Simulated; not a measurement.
# Σ13 (111) twist boundary in Si (156 atoms) in motion

Wanted: a short trajectory of Σ13 (111) twist boundary in Si (156 atoms) with its pair distributions.

Main program and level: unnamed code; Kohn-Sham DFT, PBE, PAW (set soft_2), plane waves.

This is a report of a sequence of runs, with most program output left out.

## 1. Starting point

The cell holds 156 atoms: 156 Si. Its edges and angles: a = 13.846 Å, b = 13.846 Å, c = 18.565 Å, α = 90.0°, β = 90.0°, γ = 120.0°. It derives from Si (diamond-structure). Diamond-structure Si (a = 5.431 Å); two grains turned against each other by 27.80 deg about [111]; 1 x 1 coincidence cells, 1 lattice periods a grain, two boundaries a cell, upper grain shifted by [0.67, 0.586] of the boundary cell and opened by 0 Å, one atom of each pair nearer than 1.293 Å removed; annealed from 600 K for 3 ps and minimised with a classical potential (one cell length free). Regions: lower grain, 78 atoms (78 Si); upper grain, 78 atoms (78 Si).

Before any run, some limits are plain. The host structure and its lattice constant were typed by rule, without a check against the phase diagram. Only the Γ point is sampled, in a cell whose shortest periodic width is 12 Å.

## 2. Single point at the start

The forces at the start show how far the geometry lies from a minimum of this functional.

Input file input.yaml:

```yaml
crystal:
  lattice:
    - [13.84639, 0.0, 0.0]
    - [-6.92319, 11.99132, 0.0]
    - [0.0, 0.0, 18.56474]
  atoms:
    - { symbol: Si, position: [0.92241, 0.67744, 0.44147] }
    - { symbol: Si, position: [0.92318, 0.67715, 0.0634] }
    - { symbol: Si, position: [0.82374, 0.37039, 0.44999] }
    - { symbol: Si, position: [0.82452, 0.3701, 0.07192] }
    - { symbol: Si, position: [0.9627, 0.54611, 0.11223] }
    - { symbol: Si, position: [0.96433, 0.54839, 0.23846] }
    - { symbol: Si, position: [0.7698, 0.07349, 0.44999] }
    - { symbol: Si, position: [0.76874, 0.07271, 0.07192] }
    - { symbol: Si, position: [0.88619, 0.24995, 0.11534] }
    - { symbol: Si, position: [0.88808, 0.2459, 0.24128] }
    - { symbol: Si, position: [0.93971, 0.11463, 0.27492] }
    - { symbol: Si, position: [0.94037, 0.11301, 0.40115] }
    - { symbol: Si, position: [0.6868, 0.74609, 0.44799] }
    - { symbol: Si, position: [0.67496, 0.76261, 0.06091] }
    - { symbol: Si, position: [0.80656, 0.93453, 0.11223] }
    - { symbol: Si, position: [0.80722, 0.93291, 0.23846] }
    - { symbol: Si, position: [0.6123, 0.46111, 0.45248] }
    - { symbol: Si, position: [0.59578, 0.43275, 0.06539] }
    - { symbol: Si, position: [0.73378, 0.62523, 0.09297] }
    - { symbol: Si, position: [0.73134, 0.62448, 0.22514] }
    - { symbol: Si, position: [0.85884, 0.80163, 0.2721] }
    - { symbol: Si, position: [0.86073, 0.79759, 0.39804] }
    - { symbol: Si, position: [0.52684, 0.12743, 0.44999] }
    - { symbol: Si, position: [0.52713, 0.1285, 0.07192] }
    - { symbol: Si, position: [0.64728, 0.31032, 0.11534] }
    - { symbol: Si, position: [0.65133, 0.31625, 0.24128] }
    - { symbol: Si, position: [0.7826, 0.49915, 0.27492] }
    - { symbol: Si, position: [0.78422, 0.50143, 0.40115] }
    - { symbol: Si, position: [0.58691, 0.01104, 0.11534] }
    - { symbol: Si, position: [0.58098, 0.00915, 0.24128] }
    - { symbol: Si, position: [0.70679, 0.19044, 0.28104] }
    - { symbol: Si, position: [0.70679, 0.19044, 0.40613] }
    [... 118 atom lines left out ...]
    - { symbol: Si, position: [0.73378, 0.78262, 0.59297] }
    - { symbol: Si, position: [0.73134, 0.78094, 0.72514] }
    - { symbol: Si, position: [0.7826, 0.95752, 0.77492] }
    - { symbol: Si, position: [0.78422, 0.95686, 0.90115] }
    - { symbol: Si, position: [0.85884, 0.73129, 0.7721] }
    - { symbol: Si, position: [0.86073, 0.73722, 0.89804] }
kpoints:
  mp_grid: { grid: [1, 1, 1] }
hamiltonian:
  xc: pbe
scf:
  occupations: { method: gaussian, width: 0.025 }
output:
  forces: true
```

Command:

```console
$ dft run input.yaml --threads 4 --pin off --max-ram 8192MiB --backend cpu --events-out ev --progress --plain --runs-dir out
```

Elapsed: 14 s, on 4 threads of Intel Xeon 6975P-C (Granite Rapids), shared host; peak memory 4 GiB; 51 s of CPU time.

The program notes that positions were snapped to a detected symmetry.

Read from the output:

```yaml
free_energy: -99164.5306 eV
free_energy_per_atom: -635.6701 eV/atom
scf_cycles: 7
r_m_s_force_component: 0.1611 eV/Å
longest_force: 0.6278 eV/Å
fermi_energy: 6.645 eV
```

The r.m.s. force component of 0.16 eV/Å sets the starting point.

Neighbours are counted within 2.68 Å (Si-Si).

Length of the force by element and coordination:

```tsv
element	coordination	atoms	mean length of the force (eV/Å)	spread	least	most
Si	all	156	0.233	0.154	0.0457	0.628
Si	3	12	0.628	0	0.628	0.628
Si	4	144	0.200	0.108	0.0457	0.496
```

## 3. Dynamics started at 900 K

A Nosé–Hoover thermostat steers the temperature while disturbing the dynamics little. The time step is 2.0 fs.

Edit input.yaml of step 2 so:

```diff
@@ -15 +15,8 @@
   forces: true
+md:
+  timestep: 2.0
+  n_steps: 94
+  ensemble: nvt_nose_hoover
+  temperature: 900
+  initial_velocities: maxwell_boltzmann
+  seed: 2277
```

Wall time 16 min (4 threads); peak memory 4.3 GiB.

The program notes that it switched symmetry off.

Rows from the run:

```tsv
time (fs)	T (K)	potential (meV/atom)	conserved (meV/atom)
0.0	900	0.0	0.00
12.0	543	46.2	0.29
26.0	402	65.1	0.27
38.0	551	47.7	0.14
50.0	391	70.8	0.28
62.0	375	74.9	0.29
76.0	555	54.5	0.18
88.0	518	61.6	0.30
100.0	630	49.5	0.25
112.0	748	37.1	0.19
126.0	637	54.6	0.31
138.0	682	51.6	0.23
150.0	671	56.1	0.25
162.0	580	70.7	0.31
176.0	631	67.7	0.27
188.0	660	67.4	0.27
```

Mean square displacement from the first frame to the last: Si 0.19 Å².

Mean square displacement, Si against time lag:

```tsv
time lag (fs)	mean square displacement, Si (Å²)
2.0	2.0e-4
4.0	8.1e-4
8.0	0.00318
12.0	0.00695
16.0	0.0119
20.0	0.0178
24.0	0.0244
28.0	0.0315
32.0	0.0387
36.0	0.0460
40.0	0.0532
44.0	0.0600
48.0	0.0665
50.0	0.0696
54.0	0.0756
58.0	0.0814
62.0	0.0872
66.0	0.0929
70.0	0.0989
74.0	0.105
78.0	0.112
82.0	0.118
86.0	0.126
90.0	0.133
94.0	0.140
```

Over the second half of 188 fs the temperature averages 653 K with swings of 51 K r.m.s. The conserved energy stays within 0.40 meV/atom, peak to peak. The atoms reach a mean square displacement of 0.19 Å² at the end; the farthest move is 0.79 Å. The mean temperature of 653 K lies well off the 900 K of the input, so the thermostat hasn't yet brought the run to equilibrium. The count of bonds goes from 318 in the first frame to 314 in the last, by one set of cutoffs: 11 pairs passed out of them and 7 came within. The run spans 0.19 ps, too short for its means to be equilibrium values.

## 4. Local order late in the run

The g(r) is a mean over the second half; what follows it is taken at the last frame.

Bonds before and after, by the cutoffs listed below:

```tsv
pair	bonds before	bonds after	mean before (Å)	mean after (Å)	spread before (Å)	spread after (Å)
Si-Si	318	314	2.379	2.386	0.087	0.096
```

Density 2.36 g/cm³, 19.76 Å³ an atom.

Mean of 13 frames. Pair distribution function in bins of 0.2 Å:

```tsv
r (Å)	total
2.10	0.05
2.30	3.74
2.50	1.67
2.70	0.12
2.90	0.06
3.10	0.11
3.30	0.23
3.50	0.72
3.70	1.91
3.90	2.55
4.10	1.43
4.30	1.21
4.50	1.39
4.70	1.03
4.90	0.49
5.10	0.40
5.30	0.51
5.50	0.64
5.70	0.91
5.90	1.23
6.10	0.95
6.30	0.85
6.50	1.23
6.70	1.49
6.90	1.27
7.10	1.03
7.30	0.81
7.50	0.90
```

Bonds by pair of elements; cutoffs follow the first minimum of g(r), held within bounds set by covalent radii, and pairs that aren't listed don't count as bonded:

```tsv
pair A-B	cutoff (Å)	bonds	mean length (Å)	spread (Å)	shortest (Å)	B about A	A about B
Si-Si	2.88	314	2.39	0.096	2.17	4.03	4.03
```

How many atoms have how many bonded neighbours:

```tsv
element	mean	3	4	5
Si	4.03	2	148	6
```

Bond angles, per cent of each kind in bins of 5°:

```tsv
angle (°)	Si-Si-Si
45–50	0.1
50–55	0.1
55–60	0.2
60–65	0.0
65–70	0.1
70–75	0.2
75–80	0.5
80–85	1.3
85–90	1.8
90–95	5.0
95–100	7.3
100–105	15.3
105–110	22.2
110–115	20.5
115–120	12.4
120–125	7.1
125–130	3.4
130–135	0.9
135–140	0.9
140–145	0.0
145–150	0.0
150–155	0.0
155–160	0.1
160–165	0.2
165–170	0.2
```

Bond angles (no mean is given where the spread exceeds 20°):

```tsv
angle	count	mean (°)	spread (°)
Si-Si-Si	954	109	11.4
```

Bond length by coordination (bonds to H left out):

```tsv
element	coordination	atoms	mean bond length (Å)
Si	3	2	2.38
Si	4	148	2.38
Si	5	6	2.52
```

Rings of the network by King's shortest-path rule, up to 12 atoms, one path for each pair of neighbours; H, halogens, alkali and alkaline-earth atoms are left out, and the last column divides by all other atoms, bonded or not:

```tsv
ring size (atoms)	rings	per network atom
3	2	0.013
4	2	0.013
5	9	0.058
6	280	1.79
7	5	0.032
9	1	0.006
```

Counting bonds as in the table, 95 % of Si atoms have 4 bonded neighbours. The Si-Si-Si angle averages 109° with a spread of 11°. Bonds at Si atoms with 4 neighbours average 2.38 Å, against 2.52 Å at those with 5. Rings of 6 atoms are the most common (94 % of those counted); sizes run from 3 to 9.

## 5. Single point at the last frame

The last frame is solved again with fuller output, to read the electronic structure of a thermally displaced geometry.

Input file input.yaml:

```yaml
crystal:
  lattice:
    - [13.84639, 0.0, 0.0]
    - [-6.92319, 11.99132, 0.0]
    - [0.0, 0.0, 18.56474]
  atoms:
    - { symbol: Si, position: [0.93412, 0.67445, 0.45778] }
    - { symbol: Si, position: [0.91556, 0.6517, 0.07322] }
    - { symbol: Si, position: [0.8188, 0.36059, 0.4186] }
    - { symbol: Si, position: [0.80783, 0.3393, 0.0552] }
    - { symbol: Si, position: [0.93419, 0.49872, 0.11216] }
    - { symbol: Si, position: [0.95931, 0.52682, 0.2342] }
    - { symbol: Si, position: [0.76061, 0.05625, 0.44972] }
    - { symbol: Si, position: [0.73675, 0.04811, 0.05242] }
    - { symbol: Si, position: [0.88541, 0.21469, 0.09583] }
    - { symbol: Si, position: [0.88904, 0.22187, 0.21577] }
    - { symbol: Si, position: [0.94688, 0.10544, 0.26192] }
    - { symbol: Si, position: [0.93451, 0.09755, 0.39094] }
    - { symbol: Si, position: [0.67474, 0.74333, 0.45815] }
    - { symbol: Si, position: [0.6801, 0.76879, 0.06118] }
    - { symbol: Si, position: [0.79487, 0.93476, 0.12359] }
    - { symbol: Si, position: [0.7867, 0.92616, 0.25276] }
    - { symbol: Si, position: [0.62855, 0.46592, 0.43187] }
    - { symbol: Si, position: [0.56992, 0.40702, 0.05958] }
    - { symbol: Si, position: [0.72812, 0.61739, 0.05757] }
    - { symbol: Si, position: [0.72583, 0.631, 0.20789] }
    - { symbol: Si, position: [0.85408, 0.80427, 0.2765] }
    - { symbol: Si, position: [0.85906, 0.77703, 0.40464] }
    - { symbol: Si, position: [0.52001, 0.11501, 0.43107] }
    - { symbol: Si, position: [0.49907, 0.10806, 0.06349] }
    - { symbol: Si, position: [0.62505, 0.28773, 0.10423] }
    - { symbol: Si, position: [0.66413, 0.30811, 0.22407] }
    - { symbol: Si, position: [0.78166, 0.50554, 0.25366] }
    - { symbol: Si, position: [0.80668, 0.51291, 0.37994] }
    - { symbol: Si, position: [0.55126, 0.97496, 0.10166] }
    - { symbol: Si, position: [0.56738, 0.97502, 0.22717] }
    - { symbol: Si, position: [0.71428, 0.16712, 0.25671] }
    - { symbol: Si, position: [0.7064, 0.17464, 0.38935] }
    [... 118 atom lines left out ...]
    - { symbol: Si, position: [0.73386, 0.78842, 0.60746] }
    - { symbol: Si, position: [0.73576, 0.79117, 0.73551] }
    - { symbol: Si, position: [0.78701, 0.97584, 0.7624] }
    - { symbol: Si, position: [0.7988, 0.96394, 0.89029] }
    - { symbol: Si, position: [0.86677, 0.74036, 0.77783] }
    - { symbol: Si, position: [0.85762, 0.72956, 0.90528] }
kpoints:
  mp_grid: { grid: [1, 1, 1] }
hamiltonian:
  xc: pbe
scf:
  occupations: { method: gaussian, width: 0.025 }
output:
  forces: true
  stress: true
  populations: true
  dos:
    method: { smearing: { sigma: 0.1 } }
    de: 0.1
    projected:
      site_lists:
        Si: [Si]
        lower_grain: [0, 1, 2, 3, 4, 5, 6, 7, 8, 9, 10, 11, 12, 13, 14, 15, 16, 17, 18, 19, 20, 21, 22, 23, 24, 25, 26, 27, 28, 29, 30, 31, 32, 33, 34, 35, 36, 37, 38, 39, 40, 41, 42, 43, 44, 45, 46, 47, 48, 49, 50, 51, 52, 53, 54, 55, 56, 57, 58, 59, 60, 61, 62, 63, 64, 65, 66, 67, 68, 69, 70, 71, 72, 73, 74, 75, 76, 77]
        upper_grain: [78, 79, 80, 81, 82, 83, 84, 85, 86, 87, 88, 89, 90, 91, 92, 93, 94, 95, 96, 97, 98, 99, 100, 101, 102, 103, 104, 105, 106, 107, 108, 109, 110, 111, 112, 113, 114, 115, 116, 117, 118, 119, 120, 121, 122, 123, 124, 125, 126, 127, 128, 129, 130, 131, 132, 133, 134, 135, 136, 137, 138, 139, 140, 141, 142, 143, 144, 145, 146, 147, 148, 149, 150, 151, 152, 153, 154, 155]
  eigenvalues: true
  write_density: true
  write_potential: true
  volumetric_format: npy
```

Elapsed: 28 s, on 4 threads; peak memory 4 GiB; 1.8 min of CPU time.

The run gave:

```
free energy                             : -99154.0136 eV
free energy per atom                    : -635.6027 eV/atom
SCF cycles                              : 9
pressure                                : 0.5647 GPa
r.m.s. force component                  : 0.7234 eV/Å
longest force                           : 2.557 eV/Å
Fermi energy                            : 6.537 eV
levels partly filled by over 2 per cent : 2
spilling of the projection              : 0.01065
```

Neighbours are counted within 2.88 Å (Si-Si), the cutoffs taken from the dynamics.

Length of the force by element and coordination:

```tsv
element	coordination	atoms	mean length of the force (eV/Å)	spread	least	most
Si	all	156	1.15	0.502	0.178	2.56
Si	3	2	0.657	0.197	0.460	0.854
Si	4	148	1.15	0.505	0.178	2.56
Si	5	6	1.37	0.364	0.778	1.69
```

The mean of these charges, 0.043 e, is only the charge that the projection spills.

Löwdin charges by element and coordination (they lack the spilled electrons, 0.043 e an atom on average):

```tsv
element	coordination	atoms	mean charge (e)	spread	least	most
Si	all	156	0.0426	0.0212	-0.085	0.0954
Si	3	2	-0.0256	0.0091	-0.0348	-0.0165
Si	4	148	0.0438	0.0196	-0.085	0.0954
Si	5	6	0.0344	0.0223	-0.0086	0.0588
```

By region:

```tsv
region	atoms	mean length of the force (eV/Å)
lower grain	78	1.08
upper grain	78	1.21
```

Density of states as counts of states in windows of 1 eV (from the Fermi level), total and the larger projections:

```tsv
from (eV)	to (eV)	total	Si p	lower grain	upper grain	Si s
-13	-12	2.3	0.1	0.9	1.4	2.2
-12	-11	26.1	6.5	12.0	13.9	19.4
-11	-10	28.5	8.7	14.6	13.8	19.7
-10	-9	55.1	17.5	26.7	28.1	37.3
-9	-8	41.8	15.0	21.5	20.1	26.6
-8	-7	39.9	20.1	19.5	20.1	19.5
-7	-6	48.0	26.0	24.2	23.4	21.6
-6	-5	31.9	18.0	15.8	15.8	13.5
-5	-4	58.3	46.5	27.7	30.1	11.2
-4	-3	89.5	80.9	44.6	44.1	7.7
-3	-2	87.0	80.1	42.4	43.5	5.8
-2	-1	76.6	71.5	38.4	36.8	3.8
-1	0	38.7	35.3	20.1	17.5	2.2
0	1	25.9	17.1	12.5	11.1	6.6
1	2	73.4	45.2	31.8	32.3	19.0
2	3	112.9	70.3	45.1	46.1	21.0
```

The levels nearest the highest filled one (over half full), pooled over k-points and spins:

```tsv
level less the highest filled one (eV)	occupation
-0.325	2
-0.240	2
-0.225	2
-0.206	2
-0.0828	2
0	1.86
0.052	0.141
0.237	0
0.470	0
0.552	0
0.606	0
0.625	0
```

Planar average of the electrostatic potential energy along the normal, with the Fermi level as zero, after a running mean with a triangular window 4 Å wide at its base:

```tsv
height (Å)	potential energy (eV)
0.0	-4.79
0.6	-5.10
1.0	-5.74
1.6	-6.07
2.1	-5.57
2.7	-4.39
3.1	-3.94
3.7	-4.58
4.2	-5.52
4.8	-6.13
5.2	-5.68
5.8	-4.39
6.4	-3.75
6.8	-4.22
7.4	-5.43
7.9	-5.96
8.5	-5.66
8.9	-4.99
9.5	-4.63
10.0	-5.11
10.5	-6.00
11.0	-6.13
11.6	-5.24
12.0	-4.30
12.6	-3.94
13.2	-4.94
13.7	-5.90
14.3	-6.20
14.7	-5.50
15.3	-4.29
15.7	-4.04
16.3	-4.92
16.8	-5.82
17.4	-6.23
17.8	-5.78
18.4	-4.90
```

Valence density in the ca plane at fractional y = 0.062, with atoms of Si within 0.2 Å of it. It is the smooth field of the valence electrons, not physical close to the nuclei.

Ten even steps from '0' (0.02 e/Å³) to '9' (0.56 e/Å³), each cell a mean:
```
00111100025543335675310126766776455310001100
00000000135556665465200024655556776200000000
00001100136765455565210013432224675211123210
11122110123432124687432223211002454212367642
55554210001110002476565443310002343211369865
85355200000000001452266445532113564200135556
65345200001110001365443246755555565200012224
24664210134421001244321135326996135200001111
11344211257741101121100136546765455200011110
11244322246521001121101247753222332100135532
33577421122210001343333567631000000000255454
55687410000000012675667623531000000000254356
45556310001100014897656645741000011001257644
24686311134320012564322345532101344212356421
12588544555531001111000012221112588533455420
11464479832441000000000001111012466433467631
22453377756863100011000123321001232212358863
32355432247985322343211247752101111000136765
32122210025755666545411259962111222110124665
21111110125876777435410124431111245433236874
11134322236885334455310001110001255357766763
11366543335542101233210000000000254259972253
11367632223321000123210001111111368655654452
01244310123431111344210124554334577421123421
```
Columns run along c (18.6 Å), rows up along a (13.8 Å). Atoms in or near the plane, at fractional coordinates: Si at (0.45, 0.76), Si at (0.05, 0.74), Si at (0.10, 0.33), Si at (0.23, 0.35), Si at (0.56, 0.51), Si at (0.61, 0.67), Si at (0.74, 0.68), Si at (0.80, 0.11), Si at (0.92, 0.09).

Electrostatic potential energy in the ca plane at fractional y = 0.062, with atoms of Si within 0.2 Å of it. With pseudopotentials it is smooth inside the atoms' cores, unlike the true potential.

Ten even steps from '0' (-43 eV) to '9' (10 eV), each cell a mean:
```
99999999997668987678999998414785126999999999
99999999984127872037999998646886447999999999
99999999987458974248999999989999889999999999
99999999999899998888899999999999888999988889
87678999999999999963268888999999988999987678
71016999999999999830038988899999889999998788
72016999999999999862268997547885237999999999
97678999999999999998899984002771004899999999
99999999988899999999999996114885237999999999
99988899988899999999999998778999889999987789
99888999999999999988899745899999999999961038
97557999999999999854687200489999999999961027
86226899999999999854788401699999999999987679
98668999988999999988899878899999999999988999
99987789732589999999999999999999877898756899
99830158500279999999999999999999877898756899
99720058732589999999999999999999988999988888
89975689988777899888999988889999999999997536
89999999998512787214899988889999999999998546
99999999998523786002799999999999998779998888
99987899998878998657999999999999972016864479
99975689987899999999999999999999961006720038
99987789998899999999999999999999986568851158
99999999999999999999999999767998668999988899
```
Columns run along c (18.6 Å; values clipped at the 3rd and 97th percentile), rows up along a (13.8 Å). Atoms in or near the plane, at fractional coordinates: Si at (0.45, 0.76), Si at (0.05, 0.74), Si at (0.10, 0.33), Si at (0.23, 0.35), Si at (0.56, 0.51), Si at (0.61, 0.67), Si at (0.74, 0.68), Si at (0.80, 0.11), Si at (0.92, 0.09).

Löwdin charges run from -0.09 to +0.10 e, about a mean that is the spilled charge alone. Within 0.4 eV of the Fermi level the largest share is Si p (90 % of the projected weight).

A closer look about Si146, which has 5 bonded neighbours where the commonest count for Si is 4: 14 atoms, nearest first, numbered in the order of the input, with positions taken from that point.

```tsv
atom	x	y	z	distance (Å)	bonds	Löwdin charge (e)	Fx	Fy	Fz (eV/Å)
Si146	0.00	0.00	0.00	0.00	5	0.06	0.83	-0.98	-0.59
Si103	-0.54	2.17	0.50	2.29	4	0.04	0.96	0.18	0.21
Si137	-1.52	-1.81	0.47	2.41	4	0.01	0.34	0.42	-0.87
Si145	0.07	-0.14	-2.42	2.42	4	0.02	0.94	-0.35	0.01
Si109	2.47	-0.58	0.43	2.57	4	0.02	-0.21	0.53	-0.40
Si52	-0.07	0.86	2.69	2.83	5	0.03	-0.87	-1.41	0.19
Si114	1.16	3.48	-0.63	3.72	4	0.06	0.22	0.92	0.58
Si140	-1.97	0.70	-3.11	3.75	4	0.07	-0.26	-1.45	0.12
Si55	1.37	-1.01	3.37	3.78	4	0.08	0.05	0.14	-0.21
Si142	-2.69	2.70	-0.09	3.81	4	0.10	0.08	-0.33	-0.04
Si156	-3.60	-1.21	-0.45	3.83	4	0.05	0.29	-0.85	-0.51
Si130	-0.78	-3.65	-0.90	3.84	4	0.04	-0.07	-0.01	1.64
Si112	1.79	1.34	-3.16	3.87	4	0.04	0.26	0.56	-1.03
Si102	2.84	-2.70	-0.49	3.95	4	0.06	1.34	0.08	-0.14
```

The column of bonds counts only the pairs Si-Si within 2.88 Å; other neighbours, such as metal atoms beside each other in a compound, aren't counted, and periodic images can show an atom twice.

## 6. What came out

- mean temperature, second half: 652.8 K
- temperature swing, second half: 50.57 K
- slope of the conserved energy against time, by least squares: 0.387 meV/atom/ps
- free energy per atom: -635.6027 eV/atom
- density: 2.36 g/cm³
- pressure: 0.5647 GPa
- r.m.s. force component: 0.7234 eV/Å
- wall time of the 3 DFT runs: 17 min

What this shows: Over the second half of 188 fs the temperature averages 653 K with swings of 51 K r.m.s. The conserved energy stays within 0.40 meV/atom, peak to peak. The mean temperature of 653 K lies well off the 900 K of the input, so the thermostat hasn't yet brought the run to equilibrium. The count of bonds goes from 318 in the first frame to 314 in the last, by one set of cutoffs: 11 pairs passed out of them and 7 came within. The run spans 0.19 ps, too short for its means to be equilibrium values. Counting bonds as in the table, 95 % of Si atoms have 4 bonded neighbours. Counting bands leaves a spacing of only 0.052 eV (at Γ alone), which the smearing bridges: 2 levels are partly filled by over 2 %, so a gap, if any, is small at this level.

**Limits.** The stress is far from hydrostatic: its diagonal is -0.6, -0.3, 2.6 GPa, compression counted positive. The pressure of a single frame lacks the kinetic term, about 0.46 GPa here.

[Logs are printed without paths, hosts, clocks, repeated set-up lines and the standing remarks that a program may print on its own settings, such as how far it seeks lower states.]

[Hosts, paths, dates, database ids (printed as entryN), source tags and the programs' standing remarks are cut or masked in the printed files.]
